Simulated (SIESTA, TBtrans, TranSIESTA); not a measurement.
# Transport through 2 Ga atoms in an Ir chain, part 2 of 2

Aim: the current through 2 Ga atoms in an Ir chain as the bias grows, with the potential solved under bias. The current runs along the third cell vector; the first and last atoms are layers of the leads.

SIESTA 5.4.2, TranSIESTA 5.4.2 and TBtrans 5.4.2; PBE, numerical atomic orbitals (DZP), PseudoDojo norm-conserving files converted to PSML; Green functions with half-infinite leads (the session's first sound run).

So far, transmission at the Fermi level: step 4 (transmission at zero bias, case first run) 1.39; step 6 (bias 0.3 V) 1.34; step 8 (bias 0.6 V) 1.32.

## (10) Transmission and current under bias, case first run, bias 0.9 V

This step: PBE, numerical atomic orbitals (DZP), PseudoDojo norm-conserving files converted to PSML; open system by non-equilibrium Green functions (TBtrans 5.4.2).

Contents of TBT.fdf:

```
TS.Voltage 0.9 eV
%block TBT.k
  1 0 0 0.0
  0 1 0 0.0
  0 0 1 0.0
%endblock TBT.k
%block TBT.Contour.line
  from -2.0125 eV to 2.0125 eV
  delta 0.025 eV
  method mid-rule
%endblock TBT.Contour.line
TBT.T.Bulk true
TBT.DOS.Gf true
TBT.T.Eig 3
TBT.Elecs.Eta 0.0001 eV
TBT.DOS.A true
TBT.Current.Orb true
%include DEV.fdf
```

Run with:

```bash
$ OMP_NUM_THREADS=1 mpirun -n 4 tbtrans TBT.fdf > main.tbt0.9.out
```

Run time: 4.2 s. Hardware: 4 MPI ranks of Arm Neoverse N1, shared host; peak memory 0.2 GiB.

One spin; bias 0.9 V. Table of transmission by energy, zero at the mean Fermi level:

```tsv
energy (eV)	transmission
-2.000	0.935
-1.900	0.953
-1.800	0.969
-1.700	0.984
-1.600	1.01
-1.500	1.02
-1.400	1.02
-1.300	1.03
-1.200	1.03
-1.100	1.04
-1.000	1.04
-0.900	1.05
-0.800	1.06
-0.700	1.07
-0.600	1.09
-0.500	1.10
-0.400	1.13
-0.300	1.15
-0.200	1.19
-0.100	1.24
0.000	1.29
0.100	1.36
0.200	1.44
0.300	1.53
0.400	1.63
0.500	1.75
0.600	1.87
0.700	2.00
0.800	2.14
0.900	2.27
1.000	2.39
1.100	2.49
1.200	2.56
1.225	2.56
1.300	2.54
1.400	2.26
1.500	0.681
1.600	0.672
1.700	0.664
1.800	0.656
1.900	0.648
2.000	0.641
```

The current is 92.8 μA for both spins, so I/V is 1.33 G0. TBtrans prints one spin, half of that.

## (11) Transmission and current under bias, case first run, bias 1.2 V

The self-consistent run for this step, of the same form as before, is left out; it ended after 45 cycles with 0.013 electron out of balance.

TBT.fdf: that of step 10 with these lines changed.

```diff
@@ -1,2 +1,2 @@
-TS.Voltage 0.9 eV
+TS.Voltage 1.2 eV
 %block TBT.k
```

Run with:

```bash
$ OMP_NUM_THREADS=1 mpirun -n 4 tbtrans TBT.fdf > main.tbt1.2.out
```

It took 4.2 s on 4 MPI ranks; peak memory 0.2 GiB.

One spin; bias 1.2 V. The transmission by energy, zero at the mean Fermi level:

```tsv
energy (eV)	transmission
-2.000	0.935
-1.800	0.968
-1.600	0.995
-1.400	1.02
-1.200	1.03
-1.000	1.04
-0.800	1.05
-0.600	1.08
-0.400	1.11
-0.200	1.17
0.000	1.25
0.200	1.38
0.400	1.56
0.600	1.79
0.800	2.05
1.000	2.30
1.150	2.39
1.200	2.35
1.400	0.689
1.600	0.672
1.800	0.656
2.000	0.641
```

The current is 122 μA for both spins, so I/V is 1.32 G0. TBtrans prints one spin, half of that.

## (12) Current against voltage, case first run

This step: PBE, numerical atomic orbitals (DZP), PseudoDojo norm-conserving files converted to PSML; open system by non-equilibrium Green functions (SIESTA post-processed).

The currents of all voltages are gathered, beside the estimate that a fixed zero-bias T(E) would give.

Table of current through one cell, both spins by bias:

```tsv
bias (V)	self-consistent (μA)	from the zero-bias transmission (μA)
0.000	0	0
0.300	31.3	31.9
0.600	62.3	64.0
0.900	92.8	97.2
1.200	122	132
```

## (13) The open system under bias, case bias reversed, bias -0.3 V

This step: PBE, numerical atomic orbitals (DZP), PseudoDojo norm-conserving files converted to PSML; open system by non-equilibrium Green functions (TranSIESTA 5.4.2).

The bias is reversed, starting again from a zero-bias density: -0.3 V.

Contents of DEV.fdf:

```
SystemLabel DEV
NumberOfAtoms 14
NumberOfSpecies 2
%block ChemicalSpeciesLabel
  1 77 Ir
  2 31 Ga
%endblock ChemicalSpeciesLabel
LatticeConstant 1.0 Ang
%block LatticeVectors
  9.000000 0.000000 0.000000
  0.000000 9.000000 0.000000
  0.000000 0.000000 32.629800
%endblock LatticeVectors
AtomicCoordinatesFormat Ang
%block AtomicCoordinatesAndAtomicSpecies
  4.500000 4.500000 1.150000 1
  4.500000 4.500000 3.450000 1
  4.500000 4.500000 5.750000 1
  4.500000 4.500000 8.050000 1
  4.500000 4.500000 10.350000 1
  4.500000 4.500000 12.650000 1
  4.500000 4.500000 15.039900 2
  4.500000 4.500000 17.589900 2
  4.500000 4.500000 19.979800 1
  4.500000 4.500000 22.279800 1
  4.500000 4.500000 24.579800 1
  4.500000 4.500000 26.879800 1
  4.500000 4.500000 29.179800 1
  4.500000 4.500000 31.479800 1
%endblock AtomicCoordinatesAndAtomicSpecies
XC.Functional GGA
XC.Authors PBE
PAO.BasisSize DZP
PAO.EnergyShift 0.01 Ry
PAO.SplitNorm 0.15
Mesh.Cutoff 300 Ry
ElectronicTemperature 300 K
Spin non-polarized
MaxSCFIterations 120
SCF.MustConverge true
SCF.DM.Tolerance 0.002
SCF.H.Tolerance 0.03 eV
TS.SCF.DM.Tolerance 0.0001
TS.SCF.H.Tolerance 3.675e-04 Ry
SCF.Mixer.Method Pulay
SCF.Mixer.Weight 0.1
SCF.Mixer.History 4
WriteMullikenPop 1
%block kgrid.MonkhorstPack
  1 0 0 0.0
  0 1 0 0.0
  0 0 5 0.0
%endblock kgrid.MonkhorstPack
%block TS.Elecs
  Left
  Right
%endblock TS.Elecs
%block TS.Elec.Left
  HS ELEC.TSHS
  DM-init bulk
  chemical-potential Left
  semi-inf-direction -A3
  electrode-position 1
  bulk true
  Eta 0.0001 eV
  Out-of-core true
  tbt.Out-of-core false
%endblock TS.Elec.Left
%block TS.Elec.Right
  HS ELEC.TSHS
  DM-init bulk
  chemical-potential Right
  semi-inf-direction +A3
  electrode-position end -1
  bulk true
  Eta 0.0001 eV
  Out-of-core true
  tbt.Out-of-core false
%endblock TS.Elec.Right
%block TS.ChemPots
  Left
  Right
%endblock TS.ChemPots
%block TS.ChemPot.Left
  mu V/2
  contour.eq
    begin
      C-Left
      T-Left
    end
%endblock TS.ChemPot.Left
%block TS.Contour.C-Left
  part circle
  from -120.0 eV + V/2 to -10 kT + V/2
  points 40
  method g-legendre
%endblock TS.Contour.C-Left
%block TS.Contour.T-Left
  part tail
  from prev to inf
  points 10
  method g-fermi
%endblock TS.Contour.T-Left
%block TS.ChemPot.Right
  mu -V/2
  contour.eq
    begin
      C-Right
      T-Right
    end
%endblock TS.ChemPot.Right
%block TS.Contour.C-Right
  part circle
  from -120.0 eV - V/2 to -10 kT - V/2
  points 40
  method g-legendre
%endblock TS.Contour.C-Right
%block TS.Contour.T-Right
  part tail
  from prev to inf
  points 10
  method g-fermi
%endblock TS.Contour.T-Right
TS.Elecs.Neglect.Principal true
TS.Contours.Eq.Pole 2.5 eV
%block TS.Contours.nEq
  neq
%endblock TS.Contours.nEq
%block TS.Contour.nEq.neq
  part line
  from -|V|/2 - 5 kT to |V|/2 + 5 kT
  delta 0.02 eV
  method mid-rule
%endblock TS.Contour.nEq.neq
SaveElectrostaticPotential true
DM.UseSaveDM true
SolutionMethod transiesta
TS.Voltage -0.3 eV
TS.SCF.dQ.Converge false
TS.Contours.nEq.Eta 0.005 eV
```

Run with:

```bash
$ OMP_NUM_THREADS=1 mpirun -n 4 siesta DEV.fdf > reverse.scf-0.3.out
```

Run time: 50 s. Hardware: 4 MPI ranks; peak memory 1.1 GiB.

The potential energy less that at 0 V, bias -0.3 V oscillates, so the rows of the table below give means over windows of 2.45 Å about each position, cut where the curve ends. Its maxima inside the range that stand out by 2 % of the span (Å: eV): 9.2: -0.121, 11.6: -0.0956, 18.0: 0.117, 19.9: 0.173, 22.4: 0.155. Its minima: 10.2: -0.154, 12.7: -0.171, 18.9: 0.108, 21.0: 0.0977, 23.5: 0.119.

Electrostatic, mean over the points within 1.5 Å of the atoms' projections. The potential energy less that at 0 V, bias -0.3 V by z; means over each step:

```tsv
z (Å)	potential energy less that at 0 V, bias -0.3 V (eV)
1.23	-0.146
3.68	-0.137
6.12	-0.131
8.58	-0.128
11.03	-0.124
13.47	-0.131
15.93	-0.0259
18.38	0.111
20.83	0.128
23.28	0.134
25.73	0.129
28.18	0.136
30.63	0.144
```

The open region is not held to a fixed charge; it ends 0.013 electron under neutrality, which is small.

## (14) Transmission and current under bias, case bias reversed, bias -0.3 V

This step: PBE, numerical atomic orbitals (DZP), PseudoDojo norm-conserving files converted to PSML; open system by non-equilibrium Green functions (TBtrans 5.4.2).

TBT.fdf: that of step 11 with these lines changed.

```diff
@@ -1,2 +1,2 @@
-TS.Voltage 1.2 eV
+TS.Voltage -0.3 eV
 %block TBT.k
```

Run with:

```bash
$ OMP_NUM_THREADS=1 mpirun -n 4 tbtrans TBT.fdf > reverse.tbt-0.3.out
```

Run time: 4.3 s. Hardware: 4 MPI ranks; peak memory 0.21 GiB.

One spin; bias -0.3 V. Table of transmission by energy, zero at the mean Fermi level:

```tsv
energy (eV)	transmission
-2.000	0.934
-1.800	0.990
-1.600	1.01
-1.400	1.02
-1.200	1.04
-1.000	1.05
-0.800	1.07
-0.600	1.09
-0.400	1.15
-0.200	1.23
0.000	1.34
0.200	1.50
0.400	1.71
0.600	1.96
0.800	2.22
1.000	2.46
1.200	2.63
1.350	2.68
1.400	2.67
1.600	2.41
1.800	0.656
2.000	0.641
```

The current is -31.3 μA for both spins, so I/V is 1.35 G0. TBtrans prints one spin, half of that. By hand: Landauer's sum over the window from -0.15 to 0.15 eV: T at five even points is 1.26, 1.29, 1.34, 1.39, 1.46, Simpson's rule gives a mean of 1.34, and I ≈ 77.48 µS × 1.34 × -0.3 V = -31.3 μA, with sharp Fermi edges.

## (15) Transmission and current under bias, case bias reversed, bias -0.6 V

The self-consistent run for this step, of the same form as before, is left out; it ended after 42 cycles with 0.014 electron out of balance.

TBT.fdf: that of step 14 with these lines changed.

```diff
@@ -1,2 +1,2 @@
-TS.Voltage -0.3 eV
+TS.Voltage -0.6 eV
 %block TBT.k
```

Run with:

```bash
$ OMP_NUM_THREADS=1 mpirun -n 4 tbtrans TBT.fdf > reverse.tbt-0.6.out
```

Elapsed: 4.2 s, on 4 MPI ranks; peak memory 0.21 GiB.

One spin; bias -0.6 V. Table of transmission by energy, zero at the mean Fermi level:

```tsv
energy (eV)	transmission
-2.000	0.935
-1.900	0.953
-1.800	0.971
-1.700	1.00
-1.600	1.01
-1.500	1.02
-1.400	1.02
-1.300	1.03
-1.200	1.04
-1.100	1.04
-1.000	1.05
-0.900	1.05
-0.800	1.06
-0.700	1.08
-0.600	1.09
-0.500	1.11
-0.400	1.14
-0.300	1.18
-0.200	1.21
-0.100	1.26
0.000	1.32
0.100	1.39
0.200	1.48
0.300	1.58
0.400	1.68
0.500	1.80
0.600	1.93
0.700	2.06
0.800	2.19
0.900	2.32
1.000	2.44
1.100	2.54
1.200	2.61
1.300	2.64
1.400	2.61
1.500	2.42
1.600	1.36
1.700	0.664
1.800	0.656
1.900	0.648
2.000	0.641
```

The current is -62.3 μA for both spins, so I/V is 1.34 G0. TBtrans prints one spin, half of that. By hand: Landauer's sum over the window from -0.3 to 0.3 eV: T at five even points is 1.18, 1.23, 1.32, 1.43, 1.58, Simpson's rule gives a mean of 1.34, and I ≈ 77.48 µS × 1.34 × -0.6 V = -62.2 μA, with sharp Fermi edges.

## (16) Self-consistent junction under bias, case bias reversed, bias -0.9 V

This step: PBE, numerical atomic orbitals (DZP), PseudoDojo norm-conserving files converted to PSML; open system by non-equilibrium Green functions (TranSIESTA 5.4.2).

The bias moves on to -0.9 V from the last converged density.

DEV.fdf: that of step 13 with these lines changed.

```diff
@@ -137,3 +137,3 @@
 SolutionMethod transiesta
-TS.Voltage -0.3 eV
+TS.Voltage -0.9 eV
 TS.SCF.dQ.Converge false
```

Run with:

```bash
$ OMP_NUM_THREADS=1 mpirun -n 4 siesta DEV.fdf > reverse.scf-0.9.out
```

It took 57 s on 4 MPI ranks; peak memory 1.1 GiB.

The potential energy less that at 0 V, bias -0.9 V oscillates, so the rows of the table below give means over windows of 2.45 Å about each position, cut where the curve ends. Its maxima inside the range that stand out by 2 % of the span (Å: eV): 9.2: -0.371, 11.6: -0.285, 17.9: 0.358, 19.9: 0.518, 22.4: 0.466. Its minima: 10.2: -0.463, 12.7: -0.518, 18.9: 0.313, 21.0: 0.300, 23.5: 0.356.

Electrostatic, mean over the points within 1.5 Å of the atoms' projections. Table of potential energy less that at 0 V, bias -0.9 V by z; means over each step:

```tsv
z (Å)	potential energy less that at 0 V, bias -0.9 V (eV)
1.23	-0.438
3.68	-0.414
6.12	-0.395
8.58	-0.392
11.03	-0.373
13.47	-0.401
15.93	-0.0529
18.38	0.333
20.83	0.389
23.28	0.399
25.73	0.386
28.18	0.407
30.63	0.432
```

The open region is not held to a fixed charge; it ends 0.014 electron under neutrality, which is small.

## (17) Transmission and current under bias, case bias reversed, bias -0.9 V

This step: PBE, numerical atomic orbitals (DZP), PseudoDojo norm-conserving files converted to PSML; open system by non-equilibrium Green functions (TBtrans 5.4.2).

TBT.fdf: that of step 15 with these lines changed.

```diff
@@ -1,2 +1,2 @@
-TS.Voltage -0.6 eV
+TS.Voltage -0.9 eV
 %block TBT.k
```

Run with:

```bash
$ OMP_NUM_THREADS=1 mpirun -n 4 tbtrans TBT.fdf > reverse.tbt-0.9.out
```

Run time: 4.2 s. Hardware: 4 MPI ranks; peak memory 0.21 GiB.

One spin; bias -0.9 V. Transmission against energy, zero at the mean Fermi level:

energy (eV), transmission and a bar from the least value:
```
   -2.000       0.94 #####
   -1.900       0.95 #####
   -1.800       0.97 #####
   -1.700       0.98 #####
   -1.600       1.01 ######
   -1.500       1.02 ######
   -1.400       1.02 ######
   -1.300       1.03 ######
   -1.200       1.03 ######
   -1.100       1.04 ######
   -1.000       1.04 ######
   -0.900       1.05 ######
   -0.800       1.06 #######
   -0.700       1.07 #######
   -0.600       1.09 #######
   -0.500       1.10 #######
   -0.400       1.13 ########
   -0.300       1.15 ########
   -0.200       1.19 #########
   -0.100       1.24 #########
    0.000       1.29 ##########
    0.100       1.36 ###########
    0.200       1.44 ############
    0.300       1.53 ##############
    0.400       1.63 ###############
    0.500       1.75 #################
    0.600       1.87 ###################
    0.700       2.00 #####################
    0.800       2.14 #######################
    0.900       2.27 #########################
    1.000       2.39 ###########################
    1.100       2.49 #############################
    1.200       2.55 ##############################
    1.225       2.56 ##############################
    1.300       2.54 ##############################
    1.400       2.26 #########################
    1.500       0.68 #
    1.600       0.67 
    1.700       0.66 
    1.800       0.66 
    1.900       0.65 
    2.000       0.64
```

The current is -92.8 μA for both spins, so I/V is 1.33 G0. TBtrans prints one spin, half of that. By hand: Landauer's sum over the window from -0.45 to 0.45 eV: T at five even points is 1.12, 1.18, 1.29, 1.46, 1.69, Simpson's rule gives a mean of 1.33, and I ≈ 77.48 µS × 1.33 × -0.9 V = -92.7 μA, with sharp Fermi edges.

## (18) The series together

The series side by side:

```tsv
bias (V)	current (A, both spins)
-0.9	-9.28e-5
-0.6	-6.23e-5
-0.3	-3.13e-5
0.3	3.13e-5
0.6	6.23e-5
0.9	9.28e-5
1.2	1.22e-4
```

The runs together. Table of transmission by energy, zero at the mean Fermi level:

```tsv
energy (eV)	-0.9 = 0.9	-0.6 = 0.6	-0.3	1.2
-2.000	0.935	0.935	0.934	0.935
-1.800	0.969	0.971	0.990	0.968
-1.600	1.01	1.01	1.01	0.995
-1.400	1.02	1.02	1.02	1.02
-1.200	1.03	1.04	1.04	1.03
-1.000	1.04	1.05	1.05	1.04
-0.800	1.06	1.06	1.07	1.05
-0.600	1.09	1.09	1.09	1.08
-0.400	1.13	1.14	1.15	1.11
-0.200	1.19	1.21	1.23	1.17
0.000	1.29	1.32	1.34	1.25
0.200	1.44	1.48	1.50	1.38
0.400	1.63	1.68	1.71	1.56
0.600	1.87	1.93	1.96	1.79
0.800	2.14	2.19	2.22	2.05
1.000	2.39	2.44	2.46	2.30
1.150	2.53	2.58	2.60	2.39
1.200	2.55	2.61	2.63	2.35
1.225	2.56	2.62	2.65	2.30
1.300	2.54	2.64	2.67	1.46
1.350	2.46	2.64	2.68	0.694
1.400	2.26	2.61	2.67	0.689
1.600	0.672	1.36	2.41	0.672
1.800	0.656	0.656	0.656	0.656
2.000	0.641	0.641	0.641	0.641
```

## (19) Current against voltage, case bias reversed

This step: PBE, numerical atomic orbitals (DZP), PseudoDojo norm-conserving files converted to PSML; open system by non-equilibrium Green functions (SIESTA post-processed).

The current through one cell, both spins by bias:

```tsv
bias (V)	self-consistent (μA)	from the zero-bias transmission (μA)
0.000	0	0
-0.300	-31.3	-31.9
-0.600	-62.3	-64.0
-0.900	-92.8	-97.2
```

## (20) Self-consistent junction, 0 V: xc = "BLYP"

This step: BLYP, numerical atomic orbitals (DZP), PseudoDojo norm-conserving files converted to PSML; open system by non-equilibrium Green functions (TranSIESTA 5.4.2).

Changed here: functional BLYP. The functional moves the levels of the channel against the Fermi level. The pseudopotentials stay those of the first functional, a mismatch that the program tolerates. The electrode was run again at this level first.

DEV.fdf: that of step 16 with these lines changed.

```diff
@@ -31,3 +31,3 @@
 XC.Functional GGA
-XC.Authors PBE
+XC.Authors BLYP
 PAO.BasisSize DZP
@@ -38,3 +38,3 @@
 Spin non-polarized
-MaxSCFIterations 120
+MaxSCFIterations 200
 SCF.MustConverge true
@@ -43,6 +43,6 @@
 TS.SCF.DM.Tolerance 0.0001
-TS.SCF.H.Tolerance 3.675e-04 Ry
+TS.SCF.H.Tolerance 2.205e-04 Ry
 SCF.Mixer.Method Pulay
 SCF.Mixer.Weight 0.1
-SCF.Mixer.History 4
+SCF.Mixer.History 10
 WriteMullikenPop 1
@@ -137,3 +137,3 @@
 SolutionMethod transiesta
-TS.Voltage -0.9 eV
+TS.Voltage 0 eV
 TS.SCF.dQ.Converge false
```

Run with:

```bash
$ OMP_NUM_THREADS=1 mpirun -n 4 siesta DEV.fdf > main.v0.scf0.out
```

Wall time 70 s (4 MPI ranks); peak memory 1.1 GiB.

This step gave:

* excess charge of the open region: -0.0129 e

The open region is not held to a fixed charge; it ends 0.013 electron under neutrality, which is small.

## (21) Transmission at zero bias: xc = "BLYP"

This step: BLYP, numerical atomic orbitals (DZP), PseudoDojo norm-conserving files converted to PSML; open system by non-equilibrium Green functions (TBtrans 5.4.2).

TBT.fdf: that of step 17 with these lines changed.

```diff
@@ -1,2 +1,2 @@
-TS.Voltage -0.9 eV
+TS.Voltage 0 eV
 %block TBT.k
```

Run with:

```bash
$ OMP_NUM_THREADS=1 mpirun -n 4 tbtrans TBT.fdf > main.v0.tbt0.out
```

Run time: 4.3 s. Hardware: 4 MPI ranks; peak memory 0.22 GiB.

Numbers from this step:

```yaml
transmission_at_the_fermi_level: 1.435
conductance: 1.426 G₀
thermopower: -3.348 μV/K
```

One spin. Transmission against energy, zero at the Fermi level:

```tsv
energy (eV)	transmission
-2.000	0.925
-1.900	0.951
-1.800	0.969
-1.700	0.984
-1.600	0.997
-1.500	1.01
-1.400	1.02
-1.300	1.03
-1.200	1.04
-1.100	1.05
-1.000	1.06
-0.900	1.07
-0.800	1.08
-0.700	1.10
-0.600	1.12
-0.500	1.15
-0.400	1.18
-0.300	1.22
-0.200	1.27
-0.100	1.35
0.000	1.43
0.100	1.48
0.200	1.57
0.300	1.67
0.400	1.79
0.500	1.91
0.600	2.04
0.700	2.17
0.800	2.30
0.900	2.42
1.000	2.53
1.100	2.62
1.200	2.69
1.300	2.73
1.350	2.73
1.400	2.72
1.500	2.66
1.600	2.51
1.700	2.23
1.800	1.70
1.900	0.689
2.000	0.682
```

The conductance is 1.43 G0, 3.1 % over that of the case first run.

## (22) Current against voltage, case functional BLYP

This step: BLYP, numerical atomic orbitals (DZP), PseudoDojo norm-conserving files converted to PSML; open system by non-equilibrium Green functions (SIESTA post-processed).

The current through one cell, both spins by bias:

```tsv
bias (V)	self-consistent (μA)	from the zero-bias transmission (μA)
0.000	0	0
0.300	32.5	33.0
0.600	64.5	66.2
```

## (23) Results

```json
{"conductance, first run": "1.38 G₀", "conductance, functional BLYP": "1.43 G₀", "current at 1.2 V, first run": "122 μA", "current at -0.9 V, bias reversed": "-92.8 μA", "current at 0.6 V, functional BLYP": "64.5 μA"}
```

What this shows: The junction conducts 1.38 G0 at zero bias and carries 122 μA at 1.2 V. At ±0.9 V the two polarities carry the same current, as the symmetry of the junction demands. In the case first run the junction passes 24 % of what the lead's channels allow (their thermal mean is 5.83). At 1.2 V the self-consistent current is 0.93 times what the zero-bias transmission gives. The geometry stands as built, unrelaxed. No spin polarisation was allowed, although thin structures of Ir can carry moments. The leads are evenly spaced chains of single atoms, an idealisation: real ones can dimerise or buckle, and some carry moments. Spin-orbit coupling is left out. Of the session's 30 records, 10 are not shown: repeated electrode runs and relaxations, cycles of the same form as earlier ones, some side tests of settings, or summaries that rest on unsound runs.

[Logs are printed without paths, hosts, clocks, repeated set-up lines and the standing remarks that a program may print on its own settings, such as how far it seeks lower states.]

[Hosts, paths, dates, database ids (printed as entryN), source tags and the programs' standing remarks are cut or masked in the printed files.]
